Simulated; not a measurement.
# Thickness series of a Hf/GaN/TaC junction, part 6 of 7

Aim: the conductance of Hf/GaN/TaC junctions as the barrier thickens. The lower electrode is Hf hcp(0001), the upper one TaC rock salt(111); the barrier is GaN zinc blende(111) (whole bilayers). In the first transport cell, after relaxation, the nearest pair of electrode and barrier is Hf–N at 2.49 Å, at a slant, at the lower face and C–Ga at 2.46 Å, at a slant, at the upper one. All share a net of side 3.2 Å, which strains the lower electrode by +0.0 %, the upper one by +1.0 % and the barrier by -0.5 %, against typed lattice constants near PBE's. The first steps treat the bulk electrodes alone.

PBE DFT, plane waves, PAW files (the session's first sound run).

So far, transmission at the Fermi level (a spin, zone mean): step 5 (transmission over a wide range of energy) 0.00653; step 7 (conductance, 32 atoms) 0.00576; step 8 (conductance on a fine mesh, atomic planes in the barrier 8, gap between the …) 0.00570; step 9 (conductance, atomic planes in the barrier 10, gap between the electrodes 14.8 Å) 0.00687; step 11 (conductance on a fine mesh, atomic planes in the barrier 14, gap between the …) 0.00689.

## (12) Conductance on a fine mesh, atomic planes in the barrier 16, gap between the electrodes 22.75 Å

Level of this step: PBE DFT, plane waves, PAW files; ballistic transmission by layer matching between semi-infinite leads.

System of this step: Hf/GaN/TaC. The cell holds 42 atoms: 11 Hf, 8 N, 8 Ga, 8 C and 7 Ta. Cell: a = 3.200 Å, b = 3.200 Å, c = 79.868 Å, α = 90.0°, β = 90.0°, γ = 120.0°. Regions: left electrode, 11 atoms (11 Hf); barrier, 16 atoms (8 N and 8 Ga); right electrode, 15 atoms (8 C and 7 Ta). Vacuum lies along c.

Barrier layers are added or taken out in the middle, and the relaxed faces stay.

The input, input.yaml:

```yaml
crystal:
  lattice:
    - [3.2, 0.0, 0.0]
    - [-1.6, 2.7712812921, 0.0]
    - [0.0, 0.0, 79.8677606704]
  atoms:
    - { symbol: Hf, position: [0.0, 0.0, 0.0876448762] }
    - { symbol: Hf, position: [0.33333333, 0.66666667, 0.1194385508] }
    - { symbol: Hf, position: [0.0, 0.0, 0.1512322253] }
    - { symbol: Hf, position: [0.33333333, 0.66666667, 0.1830258999] }
    - { symbol: Hf, position: [0.0, 0.0, 0.2148195744] }
    - { symbol: Hf, position: [0.33333333, 0.66666667, 0.2466132489] }
    - { symbol: Hf, position: [0.0, 0.0, 0.2784069235] }
    - { symbol: Hf, position: [0.33333333, 0.66666667, 0.310200598] }
    - { symbol: Hf, position: [0.0, 0.0, 0.3419942726] }
    - { symbol: Hf, position: [0.33333333, 0.66666667, 0.3737879471] }
    - { symbol: Hf, position: [0.0, 0.0, 0.4049063846] }
    - { symbol: "N", position: [0.33333333, 0.66666667, 0.4257788153] }
    - { symbol: Ga, position: [0.66666667, 0.33333333, 0.4364662318] }
    - { symbol: "N", position: [0.66666667, 0.33333333, 0.4601782322] }
    - { symbol: Ga, position: [0.0, 0.0, 0.4696400069] }
    - { symbol: "N", position: [0.0, 0.0, 0.493356995] }
    - { symbol: Ga, position: [0.33333333, 0.66666667, 0.5028187697] }
    - { symbol: "N", position: [0.33333333, 0.66666667, 0.5265357578] }
    - { symbol: Ga, position: [0.66666667, 0.33333333, 0.5359975325] }
    - { symbol: "N", position: [0.66666667, 0.33333333, 0.5597145206] }
    - { symbol: Ga, position: [0.0, 0.0, 0.5691762953] }
    - { symbol: "N", position: [0.0, 0.0, 0.5928932833] }
    - { symbol: Ga, position: [0.33333333, 0.66666667, 0.6023550581] }
    - { symbol: "N", position: [0.33333333, 0.66666667, 0.6260720461] }
    - { symbol: Ga, position: [0.66666667, 0.33333333, 0.6355338209] }
    - { symbol: "N", position: [0.66666667, 0.33333333, 0.6592508089] }
    - { symbol: Ga, position: [0.0, 0.0, 0.6694879071] }
    - { symbol: C, position: [0.33333333, 0.66666667, 0.6897371346] }
    - { symbol: Ta, position: [0.66666667, 0.33333333, 0.7036926394] }
    - { symbol: C, position: [0.0, 0.0, 0.7197435998] }
    - { symbol: Ta, position: [0.33333333, 0.66666667, 0.7357945601] }
    - { symbol: C, position: [0.66666667, 0.33333333, 0.7518455204] }
    - { symbol: Ta, position: [0.0, 0.0, 0.7678964808] }
    - { symbol: C, position: [0.33333333, 0.66666667, 0.7839474411] }
    - { symbol: Ta, position: [0.66666667, 0.33333333, 0.7999984014] }
    - { symbol: C, position: [0.0, 0.0, 0.8160493618] }
    - { symbol: Ta, position: [0.33333333, 0.66666667, 0.8321003221] }
    - { symbol: C, position: [0.66666667, 0.33333333, 0.8481512824] }
    - { symbol: Ta, position: [0.0, 0.0, 0.8642022428] }
    - { symbol: C, position: [0.33333333, 0.66666667, 0.8802532031] }
    - { symbol: Ta, position: [0.66666667, 0.33333333, 0.8963041634] }
    - { symbol: C, position: [0.0, 0.0, 0.9123551238] }
kpoints:
  mp_grid: { grid: [12, 12, 1] }
scf:
  occupations: { method: fermi_dirac, width: 0.1 }
  max_iter: 150
hamiltonian:
  xc: pbe
output:
  transmission:
    kmesh: [30, 30]
    e_range: [-0.26, 0.27]
    de: 0.0375
    leads: [[4, 6], [34, 36]]
```

The run is started by

```
$ dft run input.yaml --threads 4 --pin off --max-ram 12288MiB --backend cpu --events-out ev --progress --plain --runs-dir out
```

Numbers of over 12 decimals in the logs are rounded to 6 here.

Output:

```text
[...]
Crystal: 42 atoms, lattice volume = 708.275 Å³
Basis set: ecut = 420 eV, 14043 PW (Γ)
Bands: 332, of which v1, the nominal top of the filled ones, is band 277 counted from 1 (276 counted from 0)
Symmetry: 6 space group operations
[...]
k-points: 19 of 144 (time reversal used)
[...]
filled         : 16.3 meV under the level at which it is neutral
    channels       : 1.280000e0 a spin
[...]
slowest decay  : 0.0580 /Å at (0.3000, 0.3000)
  junction   : crystal 0 to crystal 1, 20.27 to 64.01 Å
    transmission   : 4.440897e-3 a spin
[...]
resistance     : 2.9619e-1 Ω µm² beyond half of each lead's own
[key lines of the parts left out:]
SCF converged after 14 iterations
Free energy (F): -277813.140904 eV
Fermi energy:    13.373225 eV
```

The job ended after 11 min (4 threads of Arm Neoverse V1, shared host; peak memory 6.2 GiB; 42 min of CPU time).

G = 3.4e12 S/m² (1/G = 0.298 Ω µm²), 0.62 times the step before of this kind, a change inside the error estimates. The largest error estimate is 82 %, from the leads' potential steps. In the worse lead the potential repeats within 88 meV, which the program flags as too much for a lead, so G carries that doubt.

## (13) Comparing the runs

Times are for 4 threads of Arm Neoverse V1, shared host. The series side by side:

```tsv
no.	gap between the electrodes (Å)	junction conductance (S/m²)	resistance-area product beyond the leads (Ω um²)	time	memory (GiB)
1	6.85	8.60e12	0.1149	5.6 min	4.3
2	9.5	4.95e12	0.2005	6.6 min	4.6
3	12.15	5.01e12	0.1984	7 min	4.9
4	14.8	5.99e12	0.1658	8.1 min	5.2
5	17.45	6.52e12	0.152	8.2 min	5.6
6	20.1	5.44e12	0.1827	10 min	5.9
7	22.75	3.36e12	0.2962	11 min	6.2
```

The runs together. Transmission, zone mean against energy, zero at the Fermi level:

```tsv
energy (eV)	6.85	9.5	12.15	17.45	20.1	22.75
-0.260	0.00352	8.0e-4	1.1e-4	8.9e-6	2.5e-6	8.6e-7
-0.223	0.00375	8.5e-4	1.3e-4	1.2e-5	3.7e-6	1.3e-6
-0.185	0.00431	0.00121	2.2e-4	4.2e-5	2.0e-5	1.0e-5
-0.147	0.00505	0.00159	4.9e-4	2.1e-4	1.4e-4	9.1e-5
-0.110	0.00640	0.00230	9.5e-4	4.8e-4	3.4e-4	2.3e-4
-0.072	0.00795	0.00495	0.00590	0.00442	0.00317	0.00209
-0.035	0.00894	0.00558	0.00564	0.00645	0.00564	0.00403
0.003	0.0102	0.00576	0.00570	0.00773	0.00689	0.00444
0.040	0.0107	0.00599	0.00605	0.00900	0.00739	0.00410
0.077	0.0114	0.00628	0.00667	0.0103	0.00724	0.00342
0.115	0.0115	0.00683	0.00759	0.0115	0.00659	0.00276
0.152	0.0126	0.00740	0.00893	0.0120	0.00576	0.00261
0.190	0.0144	0.00828	0.0104	0.0120	0.00578	0.00259
0.228	0.0157	0.00861	0.0120	0.0117	0.00599	0.00203
0.265	0.0165	0.00894	0.0139	0.0145	0.00416	0.00138
```

## (14) Decay with thickness

This step: Fit of the logarithm of the conductance against the barrier's thickness, from PBE DFT, plane waves, PAW files.

No new run: the logarithm is fitted against the thickness.

Numbers from this step:

```yaml
decay_constant_of_the_conductance: 0.03 Å⁻¹
r_m_s_misfit_of_ln_g: 0.21
```

From the end points alone, β = ln(8.6e+12 / 3.36e+12) / 15.90 Å = 0.94 / 15.90 Å = 0.06 Å⁻¹. One end point carries an error estimate of 82 %; a factor of 1.8 on it would move β by 0.04 Å⁻¹.

## (15) A check of the settings, 32 atoms

This step: PBE DFT, plane waves, PAW files; ballistic transmission by layer matching between semi-infinite leads; changed: output.transmission.leads = null, output.transmission.kmesh = [18, 18].

System of this step: Hf/GaN/TaC. The cell holds 32 atoms: 11 Hf, 3 N, 3 Ga, 8 C and 7 Ta. Its edges and angles: a = 3.200 Å, b = 3.200 Å, c = 66.618 Å, α = 90.0°, β = 90.0°, γ = 120.0°. Regions: left electrode, 11 atoms (11 Hf); barrier, 6 atoms (3 N and 3 Ga); right electrode, 15 atoms (8 C and 7 Ta). Vacuum lies along c.

This run repeats an earlier one, its twin (the spectrum run, 6 atomic planes between the electrodes), with two settings changed (output.transmission.kmesh, output.transmission.leads; files written aside). It is meant to test whether the mesh across the current is converged and whether the program finds a usable lead, or takes the one named. Where the input is shown as a difference, that is against the step before, not the twin.

The input, input.yaml:

```yaml
crystal:
  lattice:
    - [3.2, 0.0, 0.0]
    - [-1.6, 2.7712812921, 0.0]
    - [0.0, 0.0, 66.6181932423]
  atoms:
    - { symbol: Hf, position: [0.0, 0.0, 0.1050764012] }
    - { symbol: Hf, position: [0.33333333, 0.66666667, 0.14319346] }
    - { symbol: Hf, position: [0.0, 0.0, 0.1813105188] }
    - { symbol: Hf, position: [0.33333333, 0.66666667, 0.2194275776] }
    - { symbol: Hf, position: [0.0, 0.0, 0.2575446364] }
    - { symbol: Hf, position: [0.33333333, 0.66666667, 0.2956616952] }
    - { symbol: Hf, position: [0.0, 0.0, 0.333778754] }
    - { symbol: Hf, position: [0.33333333, 0.66666667, 0.3718958128] }
    - { symbol: Hf, position: [0.0, 0.0, 0.4100128716] }
    - { symbol: Hf, position: [0.33333333, 0.66666667, 0.4481299304] }
    - { symbol: Hf, position: [0.0, 0.0, 0.4854374555] }
    - { symbol: "N", position: [0.33333333, 0.66666667, 0.5104611648] }
    - { symbol: Ga, position: [0.66666667, 0.33333333, 0.5232741815] }
    - { symbol: "N", position: [0.66666667, 0.33333333, 0.5517022172] }
    - { symbol: Ga, position: [0.0, 0.0, 0.5630458265] }
    - { symbol: "N", position: [0.0, 0.0, 0.5914798418] }
    - { symbol: Ga, position: [0.33333333, 0.66666667, 0.6037529772] }
    - { symbol: C, position: [0.66666667, 0.33333333, 0.6280295356] }
    - { symbol: Ta, position: [0.0, 0.0, 0.6447606246] }
    - { symbol: C, position: [0.33333333, 0.66666667, 0.6640039303] }
    - { symbol: Ta, position: [0.66666667, 0.33333333, 0.683247236] }
    - { symbol: C, position: [0.0, 0.0, 0.7024905417] }
    - { symbol: Ta, position: [0.33333333, 0.66666667, 0.7217338474] }
    - { symbol: C, position: [0.66666667, 0.33333333, 0.7409771531] }
    - { symbol: Ta, position: [0.0, 0.0, 0.7602204588] }
    - { symbol: C, position: [0.33333333, 0.66666667, 0.7794637645] }
    - { symbol: Ta, position: [0.66666667, 0.33333333, 0.7987070703] }
    - { symbol: C, position: [0.0, 0.0, 0.817950376] }
    - { symbol: Ta, position: [0.33333333, 0.66666667, 0.8371936817] }
    - { symbol: C, position: [0.66666667, 0.33333333, 0.8564369874] }
    - { symbol: Ta, position: [0.0, 0.0, 0.8756802931] }
    - { symbol: C, position: [0.33333333, 0.66666667, 0.8949235988] }
kpoints:
  mp_grid: { grid: [12, 12, 1] }
scf:
  occupations: { method: fermi_dirac, width: 0.1 }
  max_iter: 150
hamiltonian:
  xc: pbe
output:
  transmission: { kmesh: [18, 18], e_range: [-2.5, 2.5], de: 0.1 }
  dos: { projected: true, e_range: [-6, 5], de: 0.05 }
  write_potential: true
  write_density: true
  volumetric_format: npy
```

Output:

```text
[...]
Crystal: 32 atoms, lattice volume = 590.777 Å³
Basis set: ecut = 420 eV, 11707 PW (Γ)
Bands: 278, of which v1, the nominal top of the filled ones, is band 232 counted from 1 (231 counted from 0)
Symmetry: 6 space group operations
[...]
k-points: 19 of 144 (time reversal used)
[...]
SCF iter   1: F=—  HF=-256975.608060 eV  |F-HF|=—  |Δ(HF+E_count)|=         —  Δρ=1.82e-2  dr2=3.70e2  ethr=1.77e-3  ⟨swp⟩=7.0  Hψ=21389  notcnv=0  defer=50
[...]
SCF iter  11: F=-256973.961124 eV  HF=-256973.961124 eV  |F-HF|=2.41e-8  |Δ(HF+E_count)|=   3.04e-7  Δρ=1.95e-6  dr2=3.42e-8  ethr=2.16e-11  ⟨swp⟩=15.9  Hψ=25679  notcnv=0
SCF 1 converged in 11 iterations: F = -256973.961124 eV  dr2 = 3.42e-8
[...]
transmission: 578 of 5772 steps passed
transmission: 1155 of 5772 steps passed
[...]
transmission: 5772 of 5772 steps passed
[...]
SCF converged after 11 iterations
Free energy (F): -256973.961124 eV
[...]
Internal energy: -256973.397941 eV  (E = F + TS)
E sigma→0 (E₀):  -256973.679532 eV
Entropy (-TS):   -0.563183 eV (-17.599 meV/atom)
Fermi energy:    13.895274 eV
[...]
--- Band table (eV; the first three rows and the last of 19) ---
  k-point 0: bands = [... 228 lower, 14.1450, 14.1450, 14.2153, 14.2717, 14.3687, 14.4431, 14.5254, 14.6217, ... 42 higher]
  k-point 1: bands = [... 228 lower, 14.2272, 14.2406, 14.3104, 14.4658, 14.5016, 14.5377, 14.5698, 14.5917, ... 42 higher]
  k-point 2: bands = [... 228 lower, 13.9163, 13.9592, 13.9825, 14.0858, 14.1979, 14.2264, 14.3122, 14.3630, ... 42 higher]
  k-point 18: bands = [... 228 lower, 13.2673, 13.7210, 13.7513, 13.7799, 13.8888, 13.8891, 14.0456, 14.0638, ... 42 higher]
--- Transmission ---
  basis      : 85 plane waves across, 104 finite elements along
  points     : 37, standing for a mesh of 18 x 18
[...]
channels       : 6.296296e-1 a spin
[...]
slowest decay  : 0.0289 /Å at (0.1111, 0.1111)
[...]
channels       : 1.333333e0 a spin
[...]
slowest decay  : 0.2528 /Å at (0.3333, 0.3333)
  junction   : crystal 0 to crystal 1, 19.12 to 50.53 Å
    transmission   : 6.185783e-3 a spin
[...]
junction   : crystal 0 to crystal 0, 19.12 to 80.66 Å
    transmission   : 2.296114e-12 a spin
[...]
junction   : crystal 1 to crystal 0, 53.10 to 80.66 Å
    transmission   : 3.471867e-11 a spin
[...]
junction   : crystal 1 to crystal 1, 53.10 to 117.15 Å
    transmission   : 1.743479e-11 a spin
[...]
```

Elapsed: 8.1 min, on 4 threads; peak memory 5.5 GiB; 31 min of CPU time.

Residual by cycle:

cycle, log10 residual and a bar from the least value:
```
        1        2.6 ##############################
        2        2.1 #############################
        3        0.8 #########################
        4       -0.4 #####################
        5       -1.7 #################
        6       -2.4 ###############
        7       -3.8 ###########
        8       -3.9 ###########
        9       -4.8 ########
       10       -6.2 ####
       11       -7.5
```

The run finished with changed settings (output.transmission.leads = null and output.transmission.kmesh = [18, 18]); it serves as a test.

The transmission at the Fermi level, both spins, is 0.0124 against 0.0131 in the twin: a change of -5 %, at 1.5 times the CPU time.

The two runs compared:

```tsv
quantity	this run	sound run	difference
transmission at the Fermi level (a spin, zone mean)	0.0061858	0.0065293	-3.4e-4
channels of the lower lead	0.62963	0.70833	-0.0787
channels of the upper lead	1.3333	1.2083	0.125
```

The two runs differ clearly in the channels of the lower lead: 0.630 against 0.708.

[end of part 6 of 7]

[Logs are printed without paths, hosts, clocks, repeated set-up lines and the standing remarks that a program may print on its own settings, such as how far it seeks lower states.]

[Hosts, paths, dates, database ids (printed as entryN), source tags and the programs' standing remarks are cut or masked in the printed files.]
